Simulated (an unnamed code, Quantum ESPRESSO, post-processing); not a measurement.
# 2H-WTe2, layer by layer, part 5 of 8

What does each added layer of 2H-WTe2 bring in screening, and what does it do to the gap?

Quantum ESPRESSO 7.5; plane-wave DFT, PBE, GBRV ultrasoft pseudopotentials; geometry by the unnamed code with PAW datasets.

So far. Step 7 (Band structure, 1 layer: no field): Along this path the valence top lies at K and the conduction bottom at K. Step 13 (Electrostatic potential, 2 layers): The slope in the vacuum is 0.100 eV/Å for an applied 0.10 V/Å, as it should be.

### Step 14. Bands along a path, 2 layers: no field

The input, n2.f0.bands.in:

```
&control
  prefix = 'n2.f0.bands'
  outdir = './out'
  pseudo_dir = './pseudo'
  calculation = 'bands'
  tefield = .true.
  dipfield = .true.
/
&system
  ibrav = 0
  nat = 6
  ntyp = 2
  ecutwfc = 40
  ecutrho = 200
  occupations = 'smearing'
  smearing = 'fd'
  degauss = 0.004
  edir = 3
  emaxpos = 0.97
  eopreg = 0.04
  eamp = 0.0
  nbnd = 30
/
&electrons
  conv_thr = 1e-07
  mixing_beta = 0.4
  electron_maxstep = 120
  mixing_mode = 'local-TF'
/
ATOMIC_SPECIES
  Te  127.6000  te_pbe_v1.uspp.F.UPF
  W   183.8400  w_pbe_v1.2.uspp.F.UPF
CELL_PARAMETERS angstrom
  3.50502878003791 -0.00000000000000 -0.00000000000000
  -1.75251439001895 3.03544396450841 -0.00000000000000
  -0.00000000000000 -0.00000000000000 28.26726368750000
ATOMIC_POSITIONS crystal
  Te  0.333333333333 0.666666666667 0.313961907452
  W   0.000000000000 -0.000000000000 0.378495464740
  Te  0.333333333333 0.666666666667 0.443080953071
  Te  -0.000000000000 -0.000000000000 0.556919050450
  W   0.333333333333 0.666666666667 0.621504579014
  Te  -0.000000000000 -0.000000000000 0.686038045274
K_POINTS crystal_b
4
  0.0000000000 0.0000000000 0.0000000000 12
  0.5000000000 0.0000000000 0.0000000000 12
  0.3333333333 0.3333333333 0.0000000000 12
  0.0000000000 0.0000000000 0.0000000000 1
```

Launch:

```console
cp -r out/n2.f0.save out/n2.f0.bands.save
cp out/n2.f0.xml out/n2.f0.bands.xml
OMP_NUM_THREADS=1 mpirun -n 4 pw.x -nk 4 -in n2.f0.bands.in > n2.f0.bands.out
```

The program printed:

```text
[banner, memory and clock lines left out]
Program PWSCF v.7.5 starts

          URL

     Presently no symmetry can be used with electric field

     Atomic positions and unit cell read from directory:
     ./out/n2.f0.bands.save/

     G-vector sticks info

     bravais-lattice index     =            0
     lattice parameter (alat)  =       6.6235  a.u.
     unit-cell volume          =    2029.5239 (a.u.)^3
     number of atoms/cell      =            6
     number of atomic types    =            2
     number of electrons       =        52.00
     number of Kohn-Sham states=           30
     kinetic-energy cutoff     =      40.0000  Ry
     charge density cutoff     =     200.0000  Ry
     Exchange-correlation= SLA  PW   PBE  PBE
                           (   1   4   3   4   0   0   0)

     celldm(1)=   6.623544  celldm(2)=   0.000000  celldm(3)=   0.000000
     celldm(4)=   0.000000  celldm(5)=   0.000000  celldm(6)=   0.000000

     crystal axes: (cart. coord. in units of alat)
               a(1) = (   1.000000  -0.000000  -0.000000 )
               a(2) = (  -0.500000   0.866025  -0.000000 )
               a(3) = (  -0.000000  -0.000000   8.064774 )

     reciprocal axes: (cart. coord. in units 2 pi/alat)
               b(1) = (  1.000000  0.577350  0.000000 )
               b(2) = (  0.000000  1.154701  0.000000 )
               b(3) = (  0.000000  0.000000  0.123996 )

     PseudoPot. # 1 for Te read from file:
     ./pseudo/te_pbe_v1.uspp.F.UPF
     Pseudo is Ultrasoft + core correction, Zval =  6.0
     Generated by new atomic code, or converted to UPF format
     Using radial grid of  891 points,  5 beta functions with:
                l(1) =   0
                l(2) =   0
                l(3) =   1
                l(4) =   1
                l(5) =   2
     Q(r) pseudized with  6 coefficients,  rinner =    1.800   1.800   1.800
                                                       1.800   1.800

     PseudoPot. # 2 for W  read from file:
     ./pseudo/w_pbe_v1.2.uspp.F.UPF
     Pseudo is Ultrasoft + core correction, Zval = 14.0
     Generated by new atomic code, or converted to UPF format
     Using radial grid of  923 points,  8 beta functions with:
                l(1) =   0
                l(2) =   0
                l(3) =   0
                l(4) =   1
                l(5) =   1
                l(6) =   2
                l(7) =   2
                l(8) =   3
     Q(r) pseudized with  6 coefficients,  rinner =    1.350   1.350   1.350
                                                       1.350   1.350   1.350
                                                       1.350

     atomic species   valence    mass     pseudopotential
     Te                6.00   127.60000     Te( 1.00)
     W                14.00   183.84000     W ( 1.00)

     No symmetry found

   Cartesian axes

     site n.     atom                  positions (alat units)
         1        Te     tau(   1) = (  -0.0000000   0.5773503   2.5320317  )
         2        W      tau(   2) = (   0.0000000  -0.0000000   3.0524802  )
         3        Te     tau(   3) = (  -0.0000000   0.5773503   3.5733476  )
         4        Te     tau(   4) = (   0.0000000   0.0000000   4.4914261  )
         5        W      tau(   5) = (  -0.0000000   0.5773503   5.0122937  )
         6        Te     tau(   6) = (   0.0000000   0.0000000   5.5327415  )

     number of k points=    37  Fermi-Dirac smearing, width (Ry)=  0.0040
                       cart. coord. in units 2pi/alat
        k(    1) = (   0.0000000   0.0000000   0.0000000), wk =   0.0540541
        k(    2) = (   0.0416667   0.0240563   0.0000000), wk =   0.0540541
        k(    3) = (   0.0833333   0.0481125   0.0000000), wk =   0.0540541
        k(    4) = (   0.1250000   0.0721688   0.0000000), wk =   0.0540541
        k(    5) = (   0.1666667   0.0962250   0.0000000), wk =   0.0540541
        k(    6) = (   0.2083333   0.1202813   0.0000000), wk =   0.0540541
        k(    7) = (   0.2500000   0.1443376   0.0000000), wk =   0.0540541
        k(    8) = (   0.2916667   0.1683938   0.0000000), wk =   0.0540541
        k(    9) = (   0.3333333   0.1924501   0.0000000), wk =   0.0540541
        k(   10) = (   0.3750000   0.2165064   0.0000000), wk =   0.0540541
        k(   11) = (   0.4166667   0.2405626   0.0000000), wk =   0.0540541
        k(   12) = (   0.4583333   0.2646189   0.0000000), wk =   0.0540541
        k(   13) = (   0.5000000   0.2886751   0.0000000), wk =   0.0540541
        k(   14) = (   0.4861111   0.3127314   0.0000000), wk =   0.0540541
        k(   15) = (   0.4722222   0.3367877   0.0000000), wk =   0.0540541
        k(   16) = (   0.4583333   0.3608439   0.0000000), wk =   0.0540541
        k(   17) = (   0.4444444   0.3849002   0.0000000), wk =   0.0540541
        k(   18) = (   0.4305556   0.4089564   0.0000000), wk =   0.0540541
        k(   19) = (   0.4166667   0.4330127   0.0000000), wk =   0.0540541
        k(   20) = (   0.4027778   0.4570690   0.0000000), wk =   0.0540541
        k(   21) = (   0.3888889   0.4811252   0.0000000), wk =   0.0540541
        k(   22) = (   0.3750000   0.5051815   0.0000000), wk =   0.0540541
        k(   23) = (   0.3611111   0.5292377   0.0000000), wk =   0.0540541
        k(   24) = (   0.3472222   0.5532940   0.0000000), wk =   0.0540541
        k(   25) = (   0.3333333   0.5773503   0.0000000), wk =   0.0540541
        k(   26) = (   0.3055556   0.5292377   0.0000000), wk =   0.0540541
        k(   27) = (   0.2777778   0.4811252   0.0000000), wk =   0.0540541
        k(   28) = (   0.2500000   0.4330127   0.0000000), wk =   0.0540541
        k(   29) = (   0.2222222   0.3849002   0.0000000), wk =   0.0540541
        k(   30) = (   0.1944444   0.3367877   0.0000000), wk =   0.0540541
        k(   31) = (   0.1666667   0.2886751   0.0000000), wk =   0.0540541
        k(   32) = (   0.1388889   0.2405626   0.0000000), wk =   0.0540541
        k(   33) = (   0.1111111   0.1924501   0.0000000), wk =   0.0540541
        k(   34) = (   0.0833333   0.1443376   0.0000000), wk =   0.0540541
        k(   35) = (   0.0555556   0.0962250   0.0000000), wk =   0.0540541
        k(   36) = (   0.0277778   0.0481125   0.0000000), wk =   0.0540541
        k(   37) = (   0.0000000   0.0000000   0.0000000), wk =   0.0540541

     Dense  grid:    96811 G-vectors     FFT dimensions: (  30,  30, 243)

     Smooth grid:    69437 G-vectors     FFT dimensions: (  27,  27, 216)

     The potential is recalculated from file :
     ./out/n2.f0.bands.save/charge-density

     negative rho (up, down):  1.376E-01 0.000E+00

     Adding external electric field

     Computed dipole along edir(3) :
[...]
2.3255   2.5221   4.7506   4.7683   4.8635   5.1073

          k = 0.4722 0.3368 0.0000 (  8650 PWs)   bands (ev):

   -71.0880 -71.0879 -35.3579 -35.3578 -35.3001 -35.3000 -35.2754 -35.2753
    -8.1449  -8.0386  -7.8051  -7.7277  -3.3066  -3.1182  -2.1910  -2.1014
    -1.0345  -0.5970   0.3155   0.3471   0.8361   0.9861   1.5328   1.6324
     2.3411   2.5439   4.7462   4.7644   4.8870   5.1288

          k = 0.4583 0.3608 0.0000 (  8664 PWs)   bands (ev):

   -71.0880 -71.0879 -35.3567 -35.3566 -35.2999 -35.2998 -35.2781 -35.2780
    -8.1200  -8.0161  -7.7871  -7.7119  -3.2574  -3.0722  -2.1687  -2.0933
    -1.0169  -0.5893   0.2361   0.2364   0.8385   1.0129   1.2673   1.3862
     2.3598   2.5701   4.7140   4.7727   4.9200   5.1564

          k = 0.4444 0.3849 0.0000 (  8660 PWs)   bands (ev):

   -71.0879 -71.0879 -35.3549 -35.3548 -35.2997 -35.2996 -35.2815 -35.2814
    -8.0862  -7.9860  -7.7628  -7.6909  -3.1891  -3.0089  -2.1391  -2.0835
    -0.9955  -0.5830   0.1079   0.1338   0.8333   0.9631   1.0240   1.0988
     2.3824   2.5987   4.6731   4.7545   4.9700   5.1858

          k = 0.4306 0.4090 0.0000 (  8650 PWs)   bands (ev):

   -71.0879 -71.0878 -35.3526 -35.3525 -35.2993 -35.2991 -35.2858 -35.2857
    -8.0447  -7.9496  -7.7334  -7.6657  -3.1027  -2.9294  -2.1040  -2.0739
    -0.9738  -0.5833  -0.0277   0.0131   0.6152   0.7623   0.8572   1.0486
     2.4120   2.6315   4.6223   4.7033   5.0248   5.2172

          k = 0.4167 0.4330 0.0000 (  8650 PWs)   bands (ev):

   -71.0878 -71.0877 -35.3499 -35.3498 -35.2989 -35.2988 -35.2907 -35.2906
    -7.9973  -7.9087  -7.7001  -7.6378  -2.9993  -2.8357  -2.0666  -2.0660
    -0.9570  -0.5984  -0.1633  -0.1317   0.3147   0.4403   0.8572   1.0462
     2.4514   2.6707   4.5588   4.6242   4.9904   5.2527

          k = 0.4028 0.4571 0.0000 (  8654 PWs)   bands (ev):

   -71.0878 -71.0877 -35.3467 -35.3466 -35.2987 -35.2985 -35.2962 -35.2960
    -7.9458  -7.8655  -7.6645  -7.6089  -2.8809  -2.7303  -2.0636  -2.0286
    -0.9517  -0.6432  -0.3195  -0.3001   0.0906   0.1469   0.8591   1.0339
     2.5023   2.7179   4.4813   4.5246   4.8378   5.2916

          k = 0.3889 0.4811 0.0000 (  8670 PWs)   bands (ev):

   -71.0877 -71.0876 -35.3434 -35.3433 -35.3019 -35.3017 -35.2984 -35.2982
    -7.8930  -7.8232  -7.6287  -7.5812  -2.7502  -2.6175  -2.0668  -1.9959
    -0.9660  -0.7607  -0.5088  -0.4562  -0.0693  -0.0351   0.8610   1.0124
     2.5640   2.7738   4.3915   4.4133   4.6893   5.3031

          k = 0.3750 0.5052 0.0000 (  8672 PWs)   bands (ev):

   -71.0876 -71.0876 -35.3398 -35.3397 -35.3076 -35.3074 -35.2980 -35.2978
    -7.8419  -7.7851  -7.5949  -7.5571  -2.6124  -2.5044  -2.0770  -1.9723
    -1.0118  -0.9781  -0.6275  -0.6161  -0.1788  -0.1013   0.8636   0.9841
     2.6328   2.8361   4.2956   4.3018   4.5720   5.2393

          k = 0.3611 0.5292 0.0000 (  8664 PWs)   bands (ev):

   -71.0876 -71.0875 -35.3361 -35.3360 -35.3128 -35.3127 -35.2977 -35.2976
    -7.7964  -7.7554  -7.5656  -7.5389  -2.4776  -2.4033  -2.0932  -1.9601
    -1.2053  -1.1026  -0.7439  -0.6803  -0.2148  -0.1402   0.8685   0.9522
     2.7000   2.8986   4.2034   4.2045   4.4894   5.1766

          k = 0.3472 0.5533 0.0000 (  8666 PWs)   bands (ev):

   -71.0876 -71.0875 -35.3328 -35.3327 -35.3171 -35.3170 -35.2975 -35.2975
    -7.7608  -7.7388  -7.5434  -7.5292  -2.3662  -2.3335  -2.1124  -1.9577
    -1.3741  -1.2034  -0.7793  -0.7276  -0.2132  -0.1680   0.8781   0.9209
     2.7516   2.9488   4.1335   4.1348   4.4414   5.1398

          k = 0.3333 0.5774 0.0000 (  8655 PWs)   bands (ev):

   -71.0876 -71.0875 -35.3312 -35.3311 -35.3190 -35.3188 -35.2974 -35.2974
    -7.7401  -7.7401  -7.5305  -7.5305  -2.3150  -2.3150  -2.1234  -1.9588
    -1.4371  -1.2457  -0.7640  -0.7640  -0.1932  -0.1932   0.8950   0.8950
     2.7715   2.9693   4.1076   4.1077   4.4261   5.1285

          k = 0.3056 0.5292 0.0000 (  8643 PWs)   bands (ev):

   -71.0876 -71.0875 -35.3350 -35.3349 -35.3134 -35.3132 -35.2977 -35.2976
    -7.8119  -7.7623  -7.5742  -7.5403  -2.3965  -2.3964  -2.0777  -1.9358
    -1.2323  -1.1022  -0.8212  -0.6573  -0.2500  -0.1326   0.8798   0.9601
     2.6955   2.8831   4.1943   4.2250   4.4785   5.1614

          k = 0.2778 0.4811 0.0000 (  8663 PWs)   bands (ev):

   -71.0878 -71.0877 -35.3386 -35.3384 -35.3041 -35.3040 -35.2988 -35.2987
    -7.9878  -7.8901  -7.6818  -7.6059  -2.4467  -2.4444  -1.9437  -1.8283
    -0.9018  -0.8492  -0.8105  -0.4832  -0.3107  -0.0659   0.9425   1.0725
     2.5444   2.7002   4.3092   4.4880   4.6100   5.1536

          k = 0.2500 0.4330 0.0000 (  8675 PWs)   bands (ev):

   -71.0881 -71.0880 -35.3384 -35.3383 -35.3003 -35.3001 -35.2945 -35.2944
    -8.2570  -8.1206  -7.8513  -7.7296  -2.3471  -2.3425  -1.7065  -1.6066
    -1.0204  -0.7342  -0.4584  -0.2296  -0.2150   0.0372   1.0972   1.2234
     2.4260   2.5427   4.2244   4.6924   4.7624   5.0093

          k = 0.2222 0.3849 0.0000 (  8673 PWs)   bands (ev):

   -71.0885 -71.0884 -35.3335 -35.3333 -35.3025 -35.3024 -35.2851 -35.2850
    -8.5890  -8.4252  -8.0664  -7.9012  -2.1222  -2.0852  -1.4437  -1.2848
    -1.1355  -0.7905  -0.4017  -0.0168   0.2295   0.3240   1.3228   1.3910
     2.3693   2.4570   4.0170   4.5372   4.8648   4.9488

          k = 0.1944 0.3368 0.0000 (  8685 PWs)   bands (ev):

   -71.0890 -71.0889 -35.3244 -35.3242 -35.3055 -35.3054 -35.2764 -35.2763
    -8.9480  -8.7667  -8.3048  -8.1016  -1.9484  -1.7105  -1.4120  -1.1105
    -0.8710  -0.7288  -0.2914   0.1350   0.7100   0.7222   1.5486   1.5747
     2.3260   2.4037   3.9023   4.3699   4.8411   4.9362

          k = 0.1667 0.2887 0.0000 (  8645 PWs)   bands (ev):

   -71.0895 -71.0894 -35.3113 -35.3112 -35.3086 -35.3085 -35.2686 -35.2684
    -9.3034  -9.1117  -8.5454  -8.3107  -2.1338  -1.4398  -1.1516  -1.0975
    -0.5558  -0.2846  -0.0008   0.3426   1.1068   1.1228   1.6756   1.8068
     2.2352   2.3220   3.9893   4.4146   4.8042   4.9375

          k = 0.1389 0.2406 0.0000 (  8655 PWs)   bands (ev):

   -71.0901 -71.0900 -35.3121 -35.3118 -35.2966 -35.2965 -35.2619 -35.2617
    -9.6323  -9.4349  -8.7711  -8.5111  -2.4417  -1.6931  -0.6821  -0.6250
    -0.3617   0.1676   0.4787   0.6559   1.3872   1.3887   1.7656   1.9730
     2.1338   2.2772   4.2526   4.6280   4.8786   4.9820

          k = 0.1111 0.1925 0.0000 (  8693 PWs)   bands (ev):

   -71.0907 -71.0906 -35.3153 -35.3150 -35.2818 -35.2816 -35.2564 -35.2563
    -9.9185  -9.7184  -8.9693  -8.6898  -2.7405  -1.9775  -0.2248  -0.1636
    -0.1168   0.5285   0.9967   1.0812   1.4333   1.4454   1.8252   2.0402
     2.1192   2.4309   4.6178   4.8922   5.0307   5.2039

          k = 0.0833 0.1443 0.0000 (  8705 PWs)   bands (ev):

   -71.0912 -71.0912 -35.3182 -35.3180 -35.2678 -35.2676 -35.2520 -35.2519
   -10.1509  -9.9496  -9.1312  -8.8370  -2.9944  -2.2248  -0.1012   0.3237
     0.3523   0.8320   1.3266   1.3427   1.4571   1.5045   1.8800   2.0663
     2.1478   2.6714   5.0704   5.2125   5.2591   5.4332

          k = 0.0556 0.0962 0.0000 (  8729 PWs)   bands (ev):

   -71.0917 -71.0916 -35.3206 -35.3205 -35.2565 -35.2563 -35.2489 -35.2487
   -10.3218 -10.1203  -9.2507  -8.9463  -3.1857  -2.4135  -0.0107   0.7298
     0.7482   1.1000   1.2129   1.2246   1.7808   1.8172   1.9431   2.0602
     2.1496   2.8532   5.5740   5.5760   5.6002   5.6538

          k = 0.0278 0.0481 0.0000 (  8733 PWs)   bands (ev):

   -71.0919 -71.0918 -35.3220 -35.3219 -35.2490 -35.2490 -35.2471 -35.2468
   -10.4262 -10.2248  -9.3238  -9.0135  -3.3042  -2.5311   0.0444   1.0043
     1.0164   1.1312   1.1413   1.3034   1.9647   1.9958   2.0097   2.0366
     2.1252   2.9369   5.8418   5.9063   5.9845   6.0315

          k = 0.0000 0.0000 0.0000 (  8723 PWs)   bands (ev):

   -71.0920 -71.0919 -35.3223 -35.3221 -35.2466 -35.2466 -35.2462 -35.2462
   -10.4613 -10.2599  -9.3484  -9.0361  -3.3443  -2.5711   0.0628   1.1023
     1.1023   1.1120   1.1120   1.3836   2.0220   2.0220   2.0523   2.0523
     2.0980   2.9558   5.9702   5.9702   6.0666   6.0666

     XML data file, pseudopotentials, collected wavefunctions

[key lines of the parts left out:]
Dipole field         -0.0000 Ry au,
```

Hardware: 4 MPI ranks of Arm Neoverse V1, shared host.

This step gave:

| Property | Result |
| --- | --- |
| dipole along the normal | 0 e·Å |
| valence top, on the run's zero | 2.969 eV |
| conduction bottom, on the run's zero | 3.902 eV |
| gap by band count | 0.9330 eV |

Band numbers count within the set of bands kept for display. The electronic bands at the labelled points (eV, zero at the highest filled level of the SCF mesh; v1 is the highest filled band, c1 the lowest empty one):

| point | v4 | v3 | v2 | v1 | c1 | c2 | c3 | c4 |
| --- | --- | --- | --- | --- | --- | --- | --- | --- |
| Γ | -0.92 | -0.92 | -0.87 | -0.01 | 3.00 | 3.00 | 3.10 | 3.10 |
| halfway | -1.22 | -1.16 | -1.08 | -0.97 | 1.38 | 1.70 | 2.07 | 2.27 |
| M | -1.18 | -1.11 | -0.65 | -0.46 | 1.78 | 1.81 | 1.88 | 2.13 |
| halfway | -2.11 | -1.92 | -0.52 | -0.30 | 1.59 | 1.66 | 2.02 | 2.28 |
| K | -2.07 | -2.07 | -0.20 | 0.00 | 1.14 | 1.14 | 1.46 | 2.16 |
| halfway | -1.29 | -1.16 | -0.73 | -0.65 | 1.02 | 1.45 | 1.84 | 1.97 |
| Γ | -0.92 | -0.92 | -0.87 | -0.01 | 3.00 | 3.00 | 3.10 | 3.10 |

Along this path the valence top lies at K and the conduction bottom between K and Γ. The valence levels at K and Γ lie only 0.01 eV apart, so strain, functional or spin-orbit coupling can change their order; in real monolayers of this family spin-orbit coupling lifts K.

### Step 15. Polarisability from the dipole between 0 and 0.1 V/A, 2 layers

Numbers from this step:

- polarisability a cell: 10.71 Å³
- sheet polarisability 4πα/A: 12.65 Å

Table of change of the potential energy, second field less first by z:

| z (Å) | change of the potential energy, second field less first (eV) |
| --- | --- |
| 0 | -0.388 |
| 1 | -0.679 |
| 2 | -0.579 |
| 3 | -0.479 |
| 4 | -0.379 |
| 5 | -0.279 |
| 6 | -0.181 |
| 7 | -0.0929 |
| 8 | -0.0437 |
| 9 | -0.0326 |
| 10 | -0.0315 |
| 11 | -0.0263 |
| 12 | -0.0244 |
| 13 | -0.0198 |
| 14 | -0.00200 |
| 15 | 0.0198 |
| 16 | 0.0266 |
| 17 | 0.0275 |
| 18 | 0.0324 |
| 19 | 0.0339 |
| 20 | 0.0415 |
| 21 | 0.0776 |
| 22 | 0.160 |
| 23 | 0.257 |
| 24 | 0.357 |
| 25 | 0.457 |
| 26 | 0.557 |
| 27 | 0.657 |
| 28 | -0.0459 |

[end of part 5 of 8]

[Logs are printed without paths, hosts, clocks, repeated set-up lines and the standing remarks that a program may print on its own settings, such as how far it seeks lower states.]

[Hosts, paths, dates, database ids (printed as entryN), source tags and the programs' standing remarks are cut or masked in the printed files.]

[Maps of the electrostatic potential energy from the unnamed code leave out the sawtooth potential of an applied field or a dipole correction, so their vacuum need not be flat; planar profiles and work functions include it.]
